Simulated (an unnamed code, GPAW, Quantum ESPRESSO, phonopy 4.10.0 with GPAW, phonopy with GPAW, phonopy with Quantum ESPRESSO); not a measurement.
# K3TeBr (Pm-3m): frozen phonons in the unit cell, part 2 of 2

Wanted: relaxed cell and Γ modes of K3TeBr (Pm-3m), from more than one program.

Quantum ESPRESSO 7.5; DFT PBEsol, plane waves, GBRV ultrasoft pseudopotentials (first level; the others are named where they enter).

So far, highest optical zone-centre mode (no LO-TO term) (cm⁻¹): step 5 (from forces to phonons, Quantum ESPRESSO PBEsol (own cell)) 183; step 8 (from forces to phonons, GPAW LDA (own cell)) 199.

The structure was built from a prototype and need not be the compound's stable phase.

### Step 10. Forces on displaced atoms, GPAW LDA dzp

Atomic orbitals (dzp) on a grid make a smaller and less complete basis than plane waves.

This step: DFT LDA, scalar-relativistic, numerical atomic orbitals (dzp), GPAW PAW setups (GPAW 26.7.0).

File forces.py:

```python
import os
import numpy as np
from ase.io import read, write
from gpaw import GPAW, FermiDirac
from glob import glob
from ase.parallel import parprint, world

def calculator(label):
    return GPAW(mode='lcao', basis='dzp', h=0.14, xc='LDA', kpts={'size': (4, 4, 4), 'gamma': True},
                occupations=FermiDirac(0.01), convergence={'density': 1e-7}, maxiter=200, txt=label + '.txt')

forces = []
for name in sorted(glob('POSCAR-*')):
    atoms = read(name, format='vasp')
    atoms.calc = calculator(name.replace('POSCAR', 'disp'))
    forces.append(atoms.get_forces())
    parprint(name, 'energy', round(atoms.get_potential_energy(), 6), 'eV  largest force', round(float(abs(forces[-1]).max()), 5), 'eV/A', flush=True)
if world.rank == 0:
    np.save('forces.npy', np.array(forces))
```

File POSCAR:

```
Br Te K 
 1.0000000000000000
     6.4901172000000020    0.0000000000000000    0.0000000000000000
     0.0000000000000000    6.4901172000000020    0.0000000000000000
     0.0000000000000000    0.0000000000000000    6.4901172000000020
 Br  Te  K  
   1   1   3
Direct
  0.0000000000000000  0.0000000000000000  0.0000000000000000
  0.5000000000000000  0.5000000000000000  0.5000000000000000
  0.5000000000000000  0.5000000000000000  0.0000000000000000
  0.5000000000000000  0.0000000000000000  0.5000000000000000
  0.0000000000000000  0.5000000000000000  0.5000000000000000
```

File displace.py:

```python
import phonopy
from phonopy.interface.calculator import read_crystal_structure, write_supercells_with_displacements

cell, info = read_crystal_structure('POSCAR', interface_mode='vasp')
ph = phonopy.Phonopy(cell, supercell_matrix=[1, 1, 1], primitive_matrix='P')
ph.generate_displacements(distance=0.02)
write_supercells_with_displacements('vasp', ph.supercell, ph.supercells_with_displacements)
ph.save('phonopy_disp.yaml')
print(len(ph.supercells_with_displacements), 'displaced supercells of', len(ph.supercell), 'atoms')
```

Started as:

```console
python displace.py
mpirun -n 4 gpaw python forces.py
```

Numbers from this step:

```
net force left over, by displaced cell : 0.00984, 0.01335, 0.00396 eV/Å
```

The largest force components lie between 0.015 and 0.083 eV/Å. The forces don't sum to zero: up to 0.013 eV/Å is left over, a ripple of the grid that the frequencies inherit.

### Step 11. Force constants by phonopy, GPAW LDA dzp

File phonons.py:

```python
import numpy as np
import phonopy

ph = phonopy.load('phonopy_disp.yaml', produce_fc=False, is_nac=False)
f = np.load('forces.npy')
ph.forces = f - f.mean(axis=1, keepdims=True)
ph.produce_force_constants()
ph.symmetrize_force_constants()
ph.run_qpoints([[0, 0, 0]])
print('THz', np.round(ph.qpoints.frequencies[0], 3))
ph.set_irreps([0, 0, 0], degeneracy_tolerance=0.05)
ph.show_irreps()
```

Started as:

```console
python phonons.py
```

Worked out from the results:

```yaml
highest_optical_zone_centre_mode_no_lo_to_term: 201.7 cm⁻¹
lowest_optical_zone_centre_mode: -123.4 cm⁻¹
```

No LO-TO term; unit eigenvectors of the mass-weighted matrix. The modes at Γ (shares of kinetic energy by element, %) (negative means imaginary):

```csv
mode,frequency (cm⁻¹),symmetry,Br %,Te %,K %
1,-123.4,T2u,0,0,100
2,-123.4,T2u,0,0,100
3,-123.4,T2u,0,0,100
4,-69.6,T1u,52,0,48
5,-69.6,T1u,52,0,48
6,-69.6,T1u,52,0,48
7,0.0,T1u,25,39,36
8,0.0,T1u,25,39,36
9,0.0,T1u,25,39,36
10,41.7,T1u,23,42,35
11,41.7,T1u,23,42,35
12,41.7,T1u,23,42,35
13,201.7,T1u,0,19,81
14,201.7,T1u,0,19,81
15,201.7,T1u,0,19,81
```

Displacements in mode 2 (-123.4 cm⁻¹), the largest set to 1:
```
Br1  0.00  0.00  0.00
Te2  0.00  0.00  0.00
K3  -0.11  1.00  0.00
K4   0.11  0.00 -0.44
K5   0.00 -1.00  0.44
```

Displacements in mode 12 (41.7 cm⁻¹), the largest set to 1:
```
Br1  0.00 -0.08 -0.90
Te2  0.00  0.09  0.96
K3   0.00 -0.09  0.72
K4   0.00  0.06 -1.00
K5   0.00 -0.09 -1.00
```

The highest optical mode goes from 183 cm⁻¹ in the first level to 202 cm⁻¹ in the same cell, which was relaxed with PBEsol and not with LDA.

### Step 12. Side by side: Quantum ESPRESSO PBEsol GBRV ultrasoft 40 (own cell) and GPAW LDA dzp

Worked out from the results:

| Item | Value |
| --- | --- |
| root-mean-square difference | 44.52 cm⁻¹ |
| largest difference | 85.24 cm⁻¹ |

Optical modes, paired by symmetry label. Frequencies side by side, by row:

```csv
q (reciprocal lattice),mode,Quantum ESPRESSO PBEsol GBRV ultrasoft 40 (own cell) (cm⁻¹),GPAW LDA dzp (cm⁻¹)
0 0 0,1,-55.58,-69.58
0 0 0,2,-55.58,-69.58
0 0 0,3,-55.58,-69.58
0 0 0,4,-38.12,-123.4
0 0 0,5,-38.12,-123.4
0 0 0,6,-38.12,-123.4
0 0 0,10,52.69,41.68
0 0 0,11,52.69,41.68
0 0 0,12,52.69,41.68
0 0 0,13,183.1,201.7
0 0 0,14,183.1,201.7
0 0 0,15,183.1,201.7
```

The largest difference on the solved modes is 85.2 cm⁻¹, 47 % of the first level's highest frequency, on a mode that goes from 38i to 123i cm⁻¹.

### Step 13. All levels side by side

Results are set side by side.

Optical modes at the zone centre, no LO-TO term. Levels:

```
                                               level  volume (Å³/atom)  highest (cm⁻¹)  median (cm⁻¹)  lowest optical (cm⁻¹)  imaginary modes
Quantum ESPRESSO PBEsol GBRV ultrasoft 40 (own cell)             54.67           183.1            7.3                  -55.6                6
                             GPAW LDA 600 (own cell)             51.25           199.4            2.5                  -61.5                6
                                        GPAW LDA dzp             54.67           201.7          -13.9                 -123.4                6
```

The highest mode spans 183.1 to 201.7 cm⁻¹ over the rows.

### Step 14. What came out

| Quantity | Value |
| --- | --- |
| space group after relaxation | Pm-3m |
| highest and lowest optical mode, Quantum ESPRESSO PBEsol GBRV ultrasoft 40 (own cell) | 183 and -56 cm⁻¹ |
| highest and lowest optical mode, GPAW LDA 600 (own cell) | 199 and -62 cm⁻¹ |
| highest and lowest optical mode, GPAW LDA dzp | 202 and -123 cm⁻¹ |
| highest optical zone-centre mode (no LO-TO term) (first level) | 183.1 cm⁻¹ |

**Reading.** With Quantum ESPRESSO PBEsol the optical modes of K3TeBr at the zone centre run from 56i to 183 cm⁻¹, so the structure is a saddle point at this level. Without the LO-TO term the highest polar mode is the transverse one. In the first level's cell, GPAW LDA dzp misses Quantum ESPRESSO PBEsol GBRV ultrasoft 40 by 24 % of its highest frequency (root mean square). Each in its own relaxed cell, GPAW LDA 600 misses Quantum ESPRESSO PBEsol GBRV ultrasoft 40 by 5.2 % of its highest frequency (root mean square). GPAW LDA 600 (own cell) and GPAW LDA dzp stand 21 % apart by the same measure. Imaginary modes count as negative numbers here; near zero a small change of the force constants moves a frequency far, so these shares overstate differences in soft modes and another measure could rank the levels otherwise. The forces of GPAW LDA dzp don't sum to zero, a ripple of the grid, which takes part in the differences above. Every level has imaginary modes at the zone centre, so this structure is a saddle point. No LO-TO term was added to the displaced-cell results, so polar modes near Γ lack their splitting. These are harmonic frequencies at zero temperature: anharmonic shifts and linewidths and thermal expansion are left out. Spin-orbit coupling is left out, which can matter for the heavy elements here. The unnamed code's run uses PAW files made for PBE under another functional. The structure is a hypothetical one, built on a prototype.

[Host names and launcher messages were left out of these logs when they were recorded.]

[Logs are printed without paths, hosts, clocks, repeated set-up lines and the standing remarks that a program may print on its own settings, such as how far it seeks lower states.]

[Hosts, paths, dates, database ids (printed as entryN), source tags and the programs' standing remarks are cut or masked in the printed files.]
